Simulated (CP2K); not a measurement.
# Inner-shell spectrum of 1,4-dioxane

Aim: the absorption lines of gas-phase 1,4-dioxane (C K edge), atom by atom, and how they depend on functional, basis and the core-level correction.

Main program and level: CP2K 2026.2; linear-response TDDFT with core-valence separation, all-electron GAPW.

Most raw output is cut from this account.

## Step 1: Set-up

Bond lengths: C1–C2 1.528 Å, C2–O3 1.435 Å, O3–C4 1.435 Å, C4–C5 1.528 Å, C1–O6 1.435 Å, C5–O6 1.435 Å, C1–H7 1.094 Å, C1–H8 1.096 Å, C2–H9 1.094 Å, C2–H10 1.096 Å, C4–H11 1.096 Å, C4–H12 1.094 Å, C5–H13 1.094 Å, C5–H14 1.096 Å. Angles: C1–C2–O3 112.2°, C1–C2–H9 110.8°, C1–C2–H10 110.5°, O3–C2–H9 107.8°, O3–C2–H10 107.4°, H9–C2–H10 108.0°, C2–C1–O6 112.2°, C2–C1–H7 110.8°, C2–C1–H8 110.5°, O6–C1–H7 107.8°, O6–C1–H8 107.4°, H7–C1–H8 108.0°, C2–O3–C4 112.7°, O3–C4–C5 112.2°.

## Step 2: Relaxing the start structure

The start structure is a rough guess, built from the bonding pattern.

Contents of run.inp:

```
&GLOBAL
  PROJECT mol
  RUN_TYPE GEO_OPT
  PRINT_LEVEL LOW
  PREFERRED_DIAG_LIBRARY SCALAPACK
&END GLOBAL
&MOTION
  &GEO_OPT
    OPTIMIZER BFGS
    MAX_ITER 60
    MAX_FORCE 6.0E-4
    MAX_DR 6.0E-3
    RMS_DR 3.0E-3
  &END GEO_OPT
&END MOTION
&FORCE_EVAL
  &DFT
    BASIS_SET_FILE_NAME BASIS_MOLOPT_UZH
    POTENTIAL_FILE_NAME POTENTIAL_UZH
    CHARGE 0
    &MGRID
      CUTOFF 320
      REL_CUTOFF 40
    &END MGRID
    &SCF
      EPS_SCF 1.0E-6
      MAX_SCF 60
    &END SCF
    &XC
      &XC_FUNCTIONAL PBE
      &END XC_FUNCTIONAL
    &END XC
  &END DFT
  &SUBSYS
    &CELL
      ABC 12 12 12
      PERIODIC XYZ
    &END CELL
    &TOPOLOGY
      &CENTER_COORDINATES
      &END CENTER_COORDINATES
    &END TOPOLOGY
    &COORD
      C     1.258800    0.550000   -0.008500
      C     0.948400   -0.853800    0.508700
      O    -0.159500   -1.453600   -0.178800
      C    -1.095200   -0.484100   -0.673300
      C    -1.112000    0.787800    0.173100
      O     0.159500    1.453500    0.178900
      H     2.127400    0.969900    0.507300
      H     1.482200    0.522900   -1.080900
      H     1.813400   -1.512300    0.385700
      H     0.695400   -0.822500    1.574400
      H    -0.813500   -0.253300   -1.706800
      H    -2.083800   -0.952400   -0.689000
      H    -1.857000    1.494700   -0.204000
      H    -1.364200    0.552900    1.213300
    &END COORD
    &KIND C
      BASIS_SET TZV2P-MOLOPT-PBE-GTH-q4
      POTENTIAL GTH-PBE-q4
    &END KIND
    &KIND O
      BASIS_SET TZV2P-MOLOPT-PBE-GTH-q6
      POTENTIAL GTH-PBE-q6
    &END KIND
    &KIND H
      BASIS_SET TZV2P-MOLOPT-PBE-GTH-q1
      POTENTIAL GTH-PBE-q1
    &END KIND
  &END SUBSYS
&END FORCE_EVAL
```

On the command line:

```console
$ OMP_NUM_THREADS=4 cp2k.psmp -i run.inp -o run.out
```

The job ended after 2.4 min (4 threads of Arm Neoverse V1, shared host; peak memory 1.1 GiB).

The optimisation converged. Bond lengths (Å): C1–C2 1.521, C1–O6 1.444, C2–O3 1.446, O3–C4 1.443, C4–C5 1.520, C5–O6 1.445, C–H 1.099 to 1.105.

## Step 3: C K edge, PBEh(45%), aug-cc-pVDZ

One atom of each bonding pattern is excited: C1 (bonded to C, O and 2 H), counted 4 times.

Contents of run.inp:

```
&GLOBAL
  PROJECT mol
  RUN_TYPE ENERGY
  PRINT_LEVEL LOW
  PREFERRED_DIAG_LIBRARY SCALAPACK
&END GLOBAL
&FORCE_EVAL
  &DFT
    BASIS_SET_FILE_NAME EMSL_BASIS_SETS
    POTENTIAL_FILE_NAME POTENTIAL
    AUTO_BASIS RI_XAS MEDIUM
    CHARGE 0
    &MGRID
      CUTOFF 300
      REL_CUTOFF 50
      NGRIDS 5
    &END MGRID
    &QS
      METHOD GAPW
    &END QS
    &POISSON
      PERIODIC NONE
      PSOLVER WAVELET
    &END POISSON
    &SCF
      SCF_GUESS ATOMIC
      EPS_SCF 1.0E-07
      MAX_SCF 60
    &END SCF
    &XC
      &XC_FUNCTIONAL
        &HYB_GGA_XC_PBEH
          _BETA 0.45
        &END HYB_GGA_XC_PBEH
      &END XC_FUNCTIONAL
      &HF
        FRACTION 0.45
        &MEMORY
          MAX_MEMORY 6000
        &END MEMORY
      &END HF
    &END XC
    &XAS_TDP
      &DONOR_STATES
        DEFINE_EXCITED BY_INDEX
        ATOM_LIST 1
        STATE_TYPES 1s
        N_SEARCH 6
        LOCALIZE
      &END DONOR_STATES
      TAMM_DANCOFF T
      N_EXCITED 30
      GRID C 150 200
      &KERNEL
        RI_REGION 3
        &XC_FUNCTIONAL
          &HYB_GGA_XC_PBEH
            _BETA 0.45
          &END HYB_GGA_XC_PBEH
        &END XC_FUNCTIONAL
        &EXACT_EXCHANGE
          FRACTION 0.45
        &END EXACT_EXCHANGE
      &END KERNEL
    &END XAS_TDP
    &LOCALIZE
    &END LOCALIZE
  &END DFT
  &SUBSYS
    &CELL
      ABC 13 13 13
      PERIODIC NONE
    &END CELL
    &TOPOLOGY
      &CENTER_COORDINATES
      &END CENTER_COORDINATES
    &END TOPOLOGY
    &COORD
      C     1.265645    0.535094   -0.012939
      C     0.939485   -0.854485    0.512533
      O    -0.176166   -1.457703   -0.181520
      C    -1.099796   -0.467439   -0.681135
      C    -1.107213    0.787632    0.176952
      O     0.172084    1.459474    0.172685
      H     2.126998    0.951331    0.529598
      H     1.530876    0.482830   -1.084400
      H     1.799031   -1.525067    0.369978
      H     0.722225   -0.803567    1.594603
      H    -0.844957   -0.210056   -1.725274
      H    -2.095227   -0.934786   -0.679863
      H    -1.843520    1.509192   -0.204561
      H    -1.389464    0.527550    1.213343
    &END COORD
    &KIND C
      BASIS_SET aug-cc-pVDZ
      POTENTIAL ALL
    &END KIND
    &KIND O
      BASIS_SET aug-cc-pVDZ
      POTENTIAL ALL
    &END KIND
    &KIND H
      BASIS_SET aug-cc-pVDZ
      POTENTIAL ALL
    &END KIND
  &END SUBSYS
&END FORCE_EVAL
```

Elapsed: 54 s, on 4 threads; peak memory 2.5 GiB.

210 basis functions. The leading line of an atom is its first one with 35 % of the strongest within 2.5 eV of its lowest line over the strength cut. The first lines with a strength over 0.0015, states within 0.01 eV together:

```
                                atom  energy (eV)  states  strength, one atom
C1 (bonded to C, O and 2 H), 4 alike       285.12       1              0.0248
                                           285.53       1              0.0209
                                           285.75       1              0.0213
                                           286.60       1              0.0021
                                           286.88       1              0.0047
                                           287.50       1              0.0083
                                           287.70       1              0.0074
```

On this uncorrected scale the thresholds (GW2X ionisation energy less its shift, from the run below) lie at C1 287.3 eV; lines above them are discretised continuum.

Broadened with Gaussians of full width 0.5 eV, alike atoms added (oscillator strength per eV; rows of zeros left out):

```
E (eV)    sum
284.50  0.003
284.75  0.043
285.00  0.168
285.25  0.228
285.50  0.269
285.75  0.253
286.00  0.099
286.25  0.025
286.50  0.031
286.75  0.046
287.00  0.045
287.25  0.057
287.50  0.124
287.75  0.157
288.00  0.139
288.25  0.127
288.50  0.110
288.75  0.100
289.00  0.090
289.25  0.070
289.50  0.075
289.75  0.101
290.00  0.097
290.25  0.047
290.50  0.018
290.75  0.018
291.00  0.030
291.25  0.029
```

## Step 4: GW2X correction, C K edge

Changed: GW2X switched on. The orbitals of the earlier run with this functional and basis are copied in, so most of the SCF is skipped.

run.inp: that of step 3 with these lines changed.

```diff
@@ -25,3 +25,3 @@
     &SCF
-      SCF_GUESS ATOMIC
+      SCF_GUESS RESTART
       EPS_SCF 1.0E-07
@@ -64,2 +64,4 @@
       &END KERNEL
+      &GW2X
+      &END GW2X
     &END XAS_TDP
```

Wall time 20 s (4 threads); peak memory 2.5 GiB; 62 s of CPU time.

The closing ENERGY line (-305.838 Ha) differs from the SCF total energy (-307.368 Ha); it is printed after the GW2X step and isn't used here.

Against PBEh(45%) in aug-cc-pVDZ, the leading line moves by +6.26 eV, to 291.38 eV.

```
atom  GW2X shift (eV)  core ionisation energy (eV)  leading line (eV)  term value (eV)
  C1             6.26                       293.54             291.38             2.16
```

## Step 5: Another functional, C K edge

Changed: functional from PBEh(45%) to PBE0.

run.inp: that of step 3 with these lines changed.

```diff
@@ -32,3 +32,2 @@
         &HYB_GGA_XC_PBEH
-          _BETA 0.45
         &END HYB_GGA_XC_PBEH
@@ -36,3 +35,3 @@
       &HF
-        FRACTION 0.45
+        FRACTION 0.25
         &MEMORY
@@ -57,3 +56,2 @@
           &HYB_GGA_XC_PBEH
-            _BETA 0.45
           &END HYB_GGA_XC_PBEH
@@ -61,3 +59,3 @@
         &EXACT_EXCHANGE
-          FRACTION 0.45
+          FRACTION 0.25
         &END EXACT_EXCHANGE
```

It took 54 s on 4 threads; peak memory 2.5 GiB.

Against PBEh(45%) in aug-cc-pVDZ, the leading line moves by -6.46 eV, to 278.66 eV; the strength of C1's goes from 0.0248 to 0.0057, so the two may not be the same state. The next line of C1 over the strength cut lies 0.54 eV higher, against 0.41.

## Step 6: Another basis, C K edge

Changed: basis from aug-cc-pVDZ to pc-2.

run.inp: that of step 3 with these lines changed.

```diff
@@ -94,3 +94,3 @@
     &KIND C
-      BASIS_SET aug-cc-pVDZ
+      BASIS_SET pc-2
       POTENTIAL ALL
@@ -98,3 +98,3 @@
     &KIND O
-      BASIS_SET aug-cc-pVDZ
+      BASIS_SET pc-2
       POTENTIAL ALL
@@ -102,3 +102,3 @@
     &KIND H
-      BASIS_SET aug-cc-pVDZ
+      BASIS_SET pc-2
       POTENTIAL ALL
```

Wall time 84 s (4 threads); peak memory 4.5 GiB.

Against PBEh(45%) in aug-cc-pVDZ, the leading line moves by -0.05 eV, to 285.07 eV; the strength of C1's goes from 0.0248 to 0.0395.

```
                                atom  energy (eV)  states  strength, one atom
C1 (bonded to C, O and 2 H), 4 alike       285.07       1              0.0395
                                           285.50       1              0.0158
                                           285.77       1              0.0328
                                           286.81       1              0.0021
```

## Step 7: The C K edge level by level

```
           level  exact exchange (%)  C1 (eV)
            PBE0                  25   278.66
       PBEh(45%)                  45   285.12
PBEh(45%) + GW2X                  45   291.38
```

Leading lines.

## Step 8: What came out

```
C 1s ionisation energy, PBEh(45%) + GW2X  : C1 293.54 eV
C K edge, leading lines, PBEh(45%) + GW2X : C1 291.38 eV
```

At the C K edge the leading line of C1 moves from 278.7 eV (PBE0) to 285.1 eV (PBEh(45%)); with GW2X it lies at 291.4 eV (PBEh(45%)). Lines are vertical, at one geometry, with no vibrational structure. GW2X ionisation energies and lines can be off by 1 to 2 eV either way, and a good line position may hide errors that cancel. These values hold no scalar relativity, about 0.1 eV for C 1s. Rydberg lines, and the discretised continuum above threshold, depend on the basis and the box.

[Logs are printed without paths, hosts, clocks, repeated set-up lines and the standing remarks that a program may print on its own settings, such as how far it seeks lower states.]

[Hosts, paths, dates, database ids (printed as entryN), source tags and the programs' standing remarks are cut or masked in the printed files.]
